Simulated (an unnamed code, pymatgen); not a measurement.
## From a powder pattern to the unit cell

Radiation: neutrons of λ = 1.622 Å. One phase. It contains Tl, V and N. Its calculated density is 9.48 g/cm³.

Simulated with pymatgen: kinematic powder neutron diffraction, constant wavelength, bound coherent scattering lengths of natural elements, Lorentz factor 1/(sin² θ cos θ), nuclear scattering alone; no thermal factor. In this Laue class inequivalent planes fall at the same angle; a line is named by one strong member, which may differ between radiations. Listed are lines of intensity 1 or more between 10° and 80°.

```tsv
2θ (°)	I
37.291	36.6
38.242	16.8
41.863	84.4
43.486	42.7
44.418	100.0
50.734	11.1
54.402	8.0
62.605	23.0
66.617	62.9
67.110	3.4
76.920	26.9
78.905	11.4
79.497	5.4
```

**Task.** Index the lines, give the cell and say what the absences tell of the space group.

The lines index on hexagonal axes, where 1/d² = 4(h² + hk + k²)/(3a²) + l²/c². Least squares over the listed lines gives 4/(3a²) = 0.152832 and 1/c² = 0.002576 Å⁻².

```
2θ (°)  1/d² obs     hkl  1/d² calc
37.291   0.15541     101    0.15541
38.242   0.16314     012    0.16314
41.863   0.19405     104    0.19405
43.486   0.20864     009    0.20865
44.418   0.21723     015    0.21723
50.734   0.27905     107    0.27905
54.402   0.31769     018    0.31769
62.605   0.41042  1 0 10    0.41042
66.617   0.45850     110    0.45850
67.110   0.46451  0 1 11    0.46451
76.920   0.58816  1 0 13    0.58815
78.905   0.61391     021    0.61390
79.497   0.62163     202    0.62163
```

Cell: a = 2.9537 Å, c = 19.7033 Å; volume 148.9 Å³.

All indices obey -h+k+l=3n, so the lattice is rhombohedrally centred (R). The space group sets no further condition on zones or rows. Absences alone leave R3, R-3, R32, R3m and R-3m; intensities must choose among them.

The cell's mass is ρV/1.6605 = 850 u, which 3 × TlVN2 (283.34 u each) matches.

Structure used (TlVN2, R-3m (no. 166)):

| site | atom | x | y | z |
| --- | --- | --- | --- | --- |
| 3b | Tl | 2/3 | 1/3 | 5/6 |
| 3a | V | 0 | 0 | 0 |
| 6c | N | 0 | 0 | 0.7186 |

The structure is made up (other elements in a known structure type) and was relaxed with DFT (PBEsol) in that symmetry; it need not be stable.

What the underlying runs cost (TlVN2), all on 4 threads of Arm Neoverse V2, shared host:

| program | run | level | atoms | k-mesh | cutoff | wall time |
| --- | --- | --- | --- | --- | --- | --- |
| pymatgen | neutron powder pattern | – | – | – | – | 1.4 s |
| unnamed code | cell relaxation | PBEsol, spin-polarised | 4 | 10×10×10 | 420 eV | 86 s |

[Logs are printed without paths, hosts, clocks, repeated set-up lines and the standing remarks that a program may print on its own settings, such as how far it seeks lower states.]

[A formula made up here can match a known compound.]
